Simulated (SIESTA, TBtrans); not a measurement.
## Green-function transport: 9 atomic layers of InP(001), P-terminated, between Au(100) leads (relaxed at zero bias, lead layers held)

Which level of theory is enough for the transmission of 9 atomic layers of InP(001), P-terminated, between Au(100) leads (relaxed at zero bias, lead layers held)? The current runs along the third cell vector; the first and last atoms are layers of the leads.

Calculated with SIESTA 5.4.2 and TBtrans 5.4.2; PBE, numerical atomic orbitals (DZP), PseudoDojo norm-conserving files converted to PSML; other levels are named step by step, in the first sound run; inputs show where later runs differ.

Report form: the programs' logs are mostly left out.

## (1) Set-up

The cell holds 35 atoms: 26 Au, 5 P and 4 In. Its edges and angles: a = 4.170 Å, b = 4.170 Å, c = 39.848 Å, α = 90.0°, β = 90.0°, γ = 90.0°. Regions: left electrode layer, 8 atoms (8 Au); scattering region, 19 atoms (10 Au, 5 P and 4 In); right electrode layer, 8 atoms (8 Au). The structure's axis is c.

## (2) Relaxation with the leads held

Contact distances set the coupling to the leads, so they are relaxed before any transport step; the lead layers are held so that they stay copies of the electrode cell.

File RELAX.fdf:

```
SystemLabel RELAX
NumberOfAtoms 35
NumberOfSpecies 3
%block ChemicalSpeciesLabel
  1 79 Au
  2 15 P
  3 49 In
%endblock ChemicalSpeciesLabel
LatticeConstant 1.0 Ang
%block LatticeVectors
  4.170000 0.000000 0.000000
  0.000000 4.170000 0.000000
  0.000000 0.000000 39.847819
%endblock LatticeVectors
AtomicCoordinatesFormat Ang
%block AtomicCoordinatesAndAtomicSpecies
  0.000000 0.000000 1.042500 1
  2.085000 2.085000 1.042500 1
  2.085000 0.000000 3.127500 1
  0.000000 2.085000 3.127500 1
  0.000000 0.000000 5.212500 1
  2.085000 2.085000 5.212500 1
  2.085000 0.000000 7.297500 1
  0.000000 2.085000 7.297500 1
  0.000000 0.000000 9.382500 1
  2.085000 2.085000 9.382500 1
  2.085000 0.000000 11.467500 1
  0.000000 2.085000 11.467500 1
  0.000000 0.000000 12.864953 2
  2.085000 0.000000 14.369067 3
  2.085000 2.085000 15.873181 2
  0.000000 2.085000 17.377295 3
  0.000000 0.000000 18.881410 2
  2.085000 0.000000 20.385524 3
  2.085000 2.085000 21.889638 2
  0.000000 2.085000 23.393752 3
  0.000000 0.000000 24.897866 2
  2.085000 0.000000 26.295319 1
  0.000000 2.085000 26.295319 1
  0.000000 0.000000 28.380319 1
  2.085000 2.085000 28.380319 1
  2.085000 0.000000 30.465319 1
  0.000000 2.085000 30.465319 1
  0.000000 0.000000 32.550319 1
  2.085000 2.085000 32.550319 1
  2.085000 0.000000 34.635319 1
  0.000000 2.085000 34.635319 1
  0.000000 0.000000 36.720319 1
  2.085000 2.085000 36.720319 1
  2.085000 0.000000 38.805319 1
  0.000000 2.085000 38.805319 1
%endblock AtomicCoordinatesAndAtomicSpecies
XC.Functional GGA
XC.Authors PBE
PAO.BasisSize DZP
PAO.EnergyShift 0.01 Ry
PAO.SplitNorm 0.15
Mesh.Cutoff 200 Ry
ElectronicTemperature 1200 K
Spin non-polarized
MaxSCFIterations 100
SCF.MustConverge false
SCF.DM.Tolerance 0.001
SCF.H.Tolerance 0.01 eV
SCF.Mixer.Method Pulay
SCF.Mixer.Weight 0.1
SCF.Mixer.History 8
WriteMullikenPop 1
%block kgrid.MonkhorstPack
  3 0 0 0.0
  0 3 0 0.0
  0 0 1 0.0
%endblock kgrid.MonkhorstPack
MD.TypeOfRun Broyden
MD.Steps 14
MD.MaxForceTol 0.1 eV/Ang
MD.MaxDispl 0.15 Ang
Geometry.Must.Converge false
WriteForces true
WriteMDXmol true
%block Geometry.Constraints
  atom [1 -- 8]
  atom [28 -- 35]
%endblock Geometry.Constraints
```

On the command line:

```console
$ OMP_NUM_THREADS=1 mpirun -n 8 siesta RELAX.fdf > relax.out
```

Elapsed: 3.3 min, on 8 MPI ranks of Arm Neoverse V1, shared host; peak memory 1.7 GiB.

The steps of the relaxation:

```
step  energy less that of the first step (eV)
   1                                   0.0000
   2                                  -0.1041
   3                                  -0.3235
   4                                  -0.4297
   5                                  -0.4690
   6                                  -0.4764
```

The atoms that moved most (Å):

```
atom     dx     dy      dz  length
Au23  0.000  0.000   0.249   0.249
Au11  0.000  0.000  -0.243   0.243
Au25  0.000  0.000   0.105   0.105
Au12  0.000  0.000   0.103   0.103
Au22  0.000  0.000  -0.102   0.102
Au24  0.000  0.000   0.097   0.097
In14  0.000  0.000   0.094   0.094
In20  0.000  0.000  -0.093   0.093
```

Final coordinates:

```xyz
35
Lattice="4.1700 0.0000 0.0000 0.0000 4.1700 0.0000 0.0000 0.0000 39.8478" Properties=species:S:1:pos:R:3 pbc="T T T"
Au    0.0000    0.0000    1.0425
Au    2.0850    2.0850    1.0425
Au    2.0850    0.0000    3.1275
Au    0.0000    2.0850    3.1275
Au    0.0000    0.0000    5.2125
Au    2.0850    2.0850    5.2125
Au    2.0850    0.0000    7.2975
Au    0.0000    2.0850    7.2975
Au    0.0000    0.0000    9.3023
Au    2.0850    2.0850    9.2955
Au    2.0850    0.0000   11.2243
Au    0.0000    2.0850   11.5708
P     0.0000    0.0000   12.9304
In    2.0850    0.0000   14.4633
P     2.0850    2.0850   15.9242
In    0.0000    2.0850   17.4067
P     0.0000    0.0000   18.8814
In    2.0850    0.0000   20.3561
P     2.0850    2.0850   21.8389
In    0.0000    2.0850   23.3003
P     0.0000    0.0000   24.8344
Au    2.0850    0.0000   26.1929
Au    0.0000    2.0850   26.5447
Au    0.0000    0.0000   28.4770
Au    2.0850    2.0850   28.4853
Au    2.0850    0.0000   30.5127
Au    0.0000    2.0850   30.5167
Au    0.0000    0.0000   32.5503
Au    2.0850    2.0850   32.5503
Au    2.0850    0.0000   34.6353
Au    0.0000    2.0850   34.6353
Au    0.0000    0.0000   36.7203
Au    2.0850    2.0850   36.7203
Au    2.0850    0.0000   38.8053
Au    0.0000    2.0850   38.8053
```

This step gave:

```yaml
free_energy: -112988.3247 eV
fermi_energy: -2.139 eV
orbitals: 631
largest_force_component_on_a_free_atom: 0.07715 eV/Å
geometry_steps: 7
```

The path lists 6 of the run's 7 geometries; the energy of the last one is missing from the table. From the first geometry to the last the energy changes by -0.489 eV.

## (3) Bulk run of the lead

This step: PBE, numerical atomic orbitals (DZP), PseudoDojo norm-conserving files converted to PSML; periodic bulk run (SIESTA 5.4.2).

System of this step: principal layer of the lead. The cell holds 8 atoms: 8 Au. Its edges and angles: a = 4.170 Å, b = 4.170 Å, c = 8.340 Å, α = 90.0°, β = 90.0°, γ = 90.0°. The structure's axis is c.

First the electrode alone: a periodic run of one principal layer, saved for the self-energies. Its Fermi level is the reference for all that follows.

File ELEC.fdf:

```
SystemLabel ELEC
NumberOfAtoms 8
NumberOfSpecies 3
%block ChemicalSpeciesLabel
  1 79 Au
  2 15 P
  3 49 In
%endblock ChemicalSpeciesLabel
LatticeConstant 1.0 Ang
%block LatticeVectors
  4.170000 0.000000 0.000000
  0.000000 4.170000 0.000000
  0.000000 0.000000 8.340000
%endblock LatticeVectors
AtomicCoordinatesFormat Ang
%block AtomicCoordinatesAndAtomicSpecies
  0.000000 0.000000 1.042500 1
  2.085000 2.085000 1.042500 1
  2.085000 0.000000 3.127500 1
  0.000000 2.085000 3.127500 1
  0.000000 0.000000 5.212500 1
  2.085000 2.085000 5.212500 1
  2.085000 0.000000 7.297500 1
  0.000000 2.085000 7.297500 1
%endblock AtomicCoordinatesAndAtomicSpecies
XC.Functional GGA
XC.Authors PBE
PAO.BasisSize DZP
PAO.EnergyShift 0.01 Ry
PAO.SplitNorm 0.15
Mesh.Cutoff 300 Ry
ElectronicTemperature 300 K
Spin non-polarized
MaxSCFIterations 200
SCF.MustConverge true
SCF.DM.Tolerance 0.0001
SCF.H.Tolerance 0.001 eV
SCF.Mixer.Method Pulay
SCF.Mixer.Weight 0.05
SCF.Mixer.History 10
WriteMullikenPop 1
%block kgrid.MonkhorstPack
  6 0 0 0.0
  0 6 0 0.0
  0 0 12 0.0
%endblock kgrid.MonkhorstPack
Diag.ParallelOverK true
TS.HS.Save true
TS.DE.Save true
```

On the command line:

```console
$ OMP_NUM_THREADS=1 mpirun -n 8 siesta ELEC.fdf > periodic.lead.out
```

Wall time 12 s (8 MPI ranks); peak memory 1.5 GiB.

Numbers from this step:

- free energy: -32251.8585 eV
- Fermi energy: -1.556 eV
- orbitals: 152
- largest coupling past the next principal layer: 0 eV

SIESTA lists orbital radii in bohr. The longest on the lead's atoms, 6.13 bohr, is 3.24 Å, so two such orbitals overlap up to 6.49 Å; the nearest atoms of layers two apart are 10.63 Å apart. The projectors of the pseudopotentials let the Hamiltonian reach a little farther than the overlap.

A principal layer may touch only the next one. The stored Hamiltonian has no element past the next layer.

## (4) The junction at zero bias, case PBE, DZP, periodic

This step: PBE, numerical atomic orbitals (DZP), PseudoDojo norm-conserving files converted to PSML; periodic run of the junction (SIESTA 5.4.2).

System of this step: 9 atomic layers of InP(001), P-terminated, between Au(100) leads as built, then relaxed. The cell holds 35 atoms: 26 Au, 5 P and 4 In. Its edges and angles: a = 4.170 Å, b = 4.170 Å, c = 39.848 Å, α = 90.0°, β = 90.0°, γ = 90.0°. Regions: left electrode layer, 8 atoms (8 Au); scattering region, 19 atoms (10 Au, 5 P and 4 In); right electrode layer, 8 atoms (8 Au). The structure's axis is c.

The junction runs as a periodic cell, and its Hamiltonian is saved for the transmission.

File DEV.fdf:

```
SystemLabel DEV
NumberOfAtoms 35
NumberOfSpecies 3
%block ChemicalSpeciesLabel
  1 79 Au
  2 15 P
  3 49 In
%endblock ChemicalSpeciesLabel
LatticeConstant 1.0 Ang
%block LatticeVectors
  4.170000 0.000000 0.000000
  0.000000 4.170000 0.000000
  0.000000 0.000000 39.847819
%endblock LatticeVectors
AtomicCoordinatesFormat Ang
%block AtomicCoordinatesAndAtomicSpecies
  0.000000 0.000000 1.042500 1
  2.085000 2.085000 1.042500 1
  2.085000 0.000000 3.127500 1
  0.000000 2.085000 3.127500 1
  0.000000 0.000000 5.212500 1
  2.085000 2.085000 5.212500 1
  2.085000 0.000000 7.297500 1
  0.000000 2.085000 7.297500 1
  -0.000000 -0.000000 9.302260 1
  2.085000 2.085000 9.295544 1
  2.085000 0.000000 11.224346 1
  -0.000000 2.085000 11.570756 1
  -0.000000 -0.000000 12.930430 2
  2.085000 -0.000000 14.463273 3
  2.085000 2.085000 15.924204 2
  0.000000 2.085000 17.406668 3
  -0.000000 0.000000 18.881351 2
  2.085000 0.000000 20.356115 3
  2.085000 2.085000 21.838875 2
  0.000000 2.085000 23.300274 3
  0.000000 0.000000 24.834393 2
  2.085000 0.000000 26.192923 1
  -0.000000 2.085000 26.544740 1
  -0.000000 -0.000000 28.477034 1
  2.085000 2.085000 28.485311 1
  2.085000 -0.000000 30.512710 1
  0.000000 2.085000 30.516744 1
  0.000000 0.000000 32.550319 1
  2.085000 2.085000 32.550319 1
  2.085000 0.000000 34.635319 1
  0.000000 2.085000 34.635319 1
  0.000000 0.000000 36.720319 1
  2.085000 2.085000 36.720319 1
  2.085000 0.000000 38.805319 1
  0.000000 2.085000 38.805319 1
%endblock AtomicCoordinatesAndAtomicSpecies
XC.Functional GGA
XC.Authors PBE
PAO.BasisSize DZP
PAO.EnergyShift 0.01 Ry
PAO.SplitNorm 0.15
Mesh.Cutoff 300 Ry
ElectronicTemperature 300 K
Spin non-polarized
MaxSCFIterations 200
SCF.MustConverge true
SCF.DM.Tolerance 0.0001
SCF.H.Tolerance 0.001 eV
SCF.Mixer.Method Pulay
SCF.Mixer.Weight 0.05
SCF.Mixer.History 10
WriteMullikenPop 1
%block kgrid.MonkhorstPack
  6 0 0 0.0
  0 6 0 0.0
  0 0 2 0.0
%endblock kgrid.MonkhorstPack
%block TS.Elecs
  Left
  Right
%endblock TS.Elecs
%block TS.Elec.Left
  HS ELEC.TSHS
  DM-init bulk
  chemical-potential Left
  semi-inf-direction -A3
  electrode-position 1
  bulk true
  Eta 0.0001 eV
  Out-of-core true
  tbt.Out-of-core false
%endblock TS.Elec.Left
%block TS.Elec.Right
  HS ELEC.TSHS
  DM-init bulk
  chemical-potential Right
  semi-inf-direction +A3
  electrode-position end -1
  bulk true
  Eta 0.0001 eV
  Out-of-core true
  tbt.Out-of-core false
%endblock TS.Elec.Right
%block TS.ChemPots
  Left
  Right
%endblock TS.ChemPots
%block TS.ChemPot.Left
  mu V/2
  contour.eq
    begin
      C-Left
      T-Left
    end
%endblock TS.ChemPot.Left
%block TS.Contour.C-Left
  part circle
  from -130.0 eV + V/2 to -10 kT + V/2
  points 40
  method g-legendre
%endblock TS.Contour.C-Left
%block TS.Contour.T-Left
  part tail
  from prev to inf
  points 10
  method g-fermi
%endblock TS.Contour.T-Left
%block TS.ChemPot.Right
  mu -V/2
  contour.eq
    begin
      C-Right
      T-Right
    end
%endblock TS.ChemPot.Right
%block TS.Contour.C-Right
  part circle
  from -130.0 eV - V/2 to -10 kT - V/2
  points 40
  method g-legendre
%endblock TS.Contour.C-Right
%block TS.Contour.T-Right
  part tail
  from prev to inf
  points 10
  method g-fermi
%endblock TS.Contour.T-Right
TS.Elecs.Neglect.Principal true
TS.Contours.Eq.Pole 2.5 eV
%block TS.Contours.nEq
  neq
%endblock TS.Contours.nEq
%block TS.Contour.nEq.neq
  part line
  from -|V|/2 - 5 kT to |V|/2 + 5 kT
  delta 0.02 eV
  method mid-rule
%endblock TS.Contour.nEq.neq
Diag.ParallelOverK true
SaveElectrostaticPotential true
DM.UseSaveDM true
SolutionMethod diagon
TS.HS.Save true
```

On the command line:

```console
$ OMP_NUM_THREADS=1 mpirun -n 8 siesta DEV.fdf > periodic.scf0.out
```

Wall time 3.6 min (8 MPI ranks); peak memory 2.4 GiB.

Numbers from this step:

```yaml
free_energy: -112989.8323 eV
fermi_energy: -2.199 eV
orbitals: 631
lead_step: -0.03585 eV
```

This run is periodic; the leads' self-energies come in only at the next step. Counted from each run's Fermi level, the end layer's on-site energies lie 0.036 eV from those of the bulk electrode, a small step on average.

## (5) Transmission at zero bias, case PBE, DZP, periodic

This step: PBE, numerical atomic orbitals (DZP), PseudoDojo norm-conserving files converted to PSML; Hamiltonian of the periodic cell between leads' self-energies (TBtrans 5.4.2).

With the Hamiltonian fixed, the transmission follows on an energy grid along the real axis; no further self-consistency is needed.

File TBT.fdf:

```
TS.Voltage 0 eV
TBT.HS DEV.TSHS
%block TBT.k
  12 0 0 0.0
  0 12 0 0.0
  0 0 1 0.0
%endblock TBT.k
%block TBT.Contour.line
  from -1.02 eV to 1.02 eV
  delta 0.04 eV
  method mid-rule
%endblock TBT.Contour.line
TBT.T.Bulk true
TBT.DOS.Gf true
TBT.T.Eig 0
TBT.Elecs.Eta 0.0001 eV
%include DEV.fdf
```

On the command line:

```console
$ OMP_NUM_THREADS=1 mpirun -n 8 tbtrans TBT.fdf > periodic.tbt0.out
```

Run time: 3.3 min. Hardware: 8 MPI ranks; peak memory 0.42 GiB.

Numbers from this step:

```
transmission at the Fermi level : 0.04745
open channels of the lead       : 1.923
conductance                     : 0.04714 G₀
conductance per area            : 2.10e13 S/m²
```

One spin. The transmission by energy, zero at the Fermi level:

energy (eV), transmission and a bar from the least value:
```
   -1.000      0.131 ######################
   -0.920      0.091 #############
   -0.880      0.070 ########
   -0.800      0.038 #
   -0.720      0.032 
   -0.640      0.035 #
   -0.600      0.046 ###
   -0.520      0.058 ######
   -0.480      0.083 ###########
   -0.440      0.072 #########
   -0.360      0.076 ##########
   -0.320      0.072 #########
   -0.240      0.055 #####
   -0.160      0.046 ###
   -0.120      0.045 ###
   -0.040      0.043 ##
    0.000      0.047 ###
    0.040      0.052 ####
    0.120      0.048 ####
    0.160      0.051 ####
    0.240      0.056 #####
    0.320      0.067 ########
    0.360      0.068 ########
    0.440      0.074 #########
    0.520      0.086 ############
    0.600      0.102 ################
    0.640      0.110 #################
    0.720      0.123 ####################
    0.800      0.130 ######################
    0.880      0.138 #######################
    0.920      0.146 #########################
    1.000      0.168 ##############################
```

At the mean Fermi level; k in fractions of b1, b2. Transmission by k, the first 40 of 74 rows:

```csv
k1,k2,weight,t
-0.4167,0,0.01389,0.1427
-0.3333,0,0.01389,0.1395
-0.25,0,0.01389,0.1277
-0.1667,0,0.01389,0.1108
-0.08333,0,0.01389,0.3309
0,0,0.006944,0.7895
0.5,0,0.006944,0.1662
-0.4167,0.08333,0.01389,0.03859
-0.3333,0.08333,0.01389,0.02971
-0.25,0.08333,0.01389,0.1135
-0.1667,0.08333,0.01389,0.03148
-0.08333,0.08333,0.01389,0.06703
0,0.08333,0.01389,0.3279
0.08333,0.08333,0.01389,0.06703
0.1667,0.08333,0.01389,0.03148
0.25,0.08333,0.01389,0.1135
0.3333,0.08333,0.01389,0.02971
0.4167,0.08333,0.01389,0.03859
0.5,0.08333,0.01389,0.04195
-0.4167,0.1667,0.01389,0.001783
-0.3333,0.1667,0.01389,0.003138
-0.25,0.1667,0.01389,0.007621
-0.1667,0.1667,0.01389,0.01236
-0.08333,0.1667,0.01389,0.03177
0,0.1667,0.01389,0.1106
0.08333,0.1667,0.01389,0.03177
0.1667,0.1667,0.01389,0.01236
0.25,0.1667,0.01389,0.007621
0.3333,0.1667,0.01389,0.003138
0.4167,0.1667,0.01389,0.001783
0.5,0.1667,0.01389,0.002769
-0.4167,0.25,0.01389,0.001846
-0.3333,0.25,0.01389,0.00106
-0.25,0.25,0.01389,9.67e-4
-0.1667,0.25,0.01389,0.007556
-0.08333,0.25,0.01389,0.09862
0,0.25,0.01389,0.1267
0.08333,0.25,0.01389,0.09862
0.1667,0.25,0.01389,0.007556
0.25,0.25,0.01389,9.67e-4
```

Mulliken DOS an atom, one spin over height of the atomic layer and energy from the Fermi level.

Ten even steps from '0' (0.020 states/eV) to '9' (0.382 states/eV), each cell a mean:
```
32221000122233
32221000122233
32221000122223
32221000122223
32221000122223
32220000012233
32210000012233
33420000024333
34520000025333
33410000014323
23410000014323
33410000013333
33311000114333
33411000114333
56411000114333
34411000114434
34511000116433
33511000115333
33411000114322
33411000114333
33511010115333
46943111349643
```
Columns: height of the atomic layer (Å) from 9.30 to 30.5 (not evenly spaced); rows upwards: energy from the Fermi level (eV) from -1 to 1.

One spin. Table of open channels of the lead by energy, zero at the Fermi level:

```csv
energy (eV),open channels of the lead
-1.000,1.62
-0.920,1.62
-0.800,1.62
-0.720,1.67
-0.600,1.70
-0.520,1.76
-0.440,1.78
-0.320,1.76
-0.240,1.81
-0.160,1.81
-0.040,1.92
0.000,1.92
0.040,1.92
0.160,1.92
0.240,1.92
0.320,1.98
0.440,1.98
0.520,1.92
0.600,1.98
0.720,2.01
0.800,2.06
0.920,2.06
1.000,2.15
```

One spin; device region. Table of density of states, device by energy, zero at the Fermi level; read off at these points:

```
energy (eV)  density of states, device (states/eV)
     -1.000                                   4.36
     -0.920                                   2.58
     -0.800                                   2.14
     -0.720                                   2.09
     -0.600                                   2.23
     -0.520                                   2.33
     -0.480                                   2.52
     -0.440                                   2.17
     -0.320                                   2.78
     -0.240                                   2.06
     -0.200                                   2.37
     -0.160                                   2.12
     -0.040                                   1.99
      0.000                                   2.23
      0.040                                   2.06
      0.160                                   2.25
      0.200                                   2.55
      0.240                                   2.23
      0.280                                   2.41
      0.320                                   2.37
      0.440                                   1.94
      0.520                                   1.85
      0.600                                   1.86
      0.720                                   1.88
      0.800                                   1.94
      0.920                                   2.06
      1.000                                   2.06
```

The conductance is 0.0471 G0. By hand: With G0 = 2e²/h = 77.48 µS, G = 0.0471 × 77.48 µS = 3.65 µS, a resistance of 274 kΩ a cell. Per area that is a resistance of 0.0476 Ω µm². The largest transmission lies at normal incidence, 0.79.

(Part 1 of 2 ends here.)

[Logs are printed without paths, hosts, clocks, repeated set-up lines and the standing remarks that a program may print on its own settings, such as how far it seeks lower states.]

[Hosts, paths, dates, database ids (printed as entryN), source tags and the programs' standing remarks are cut or masked in the printed files.]
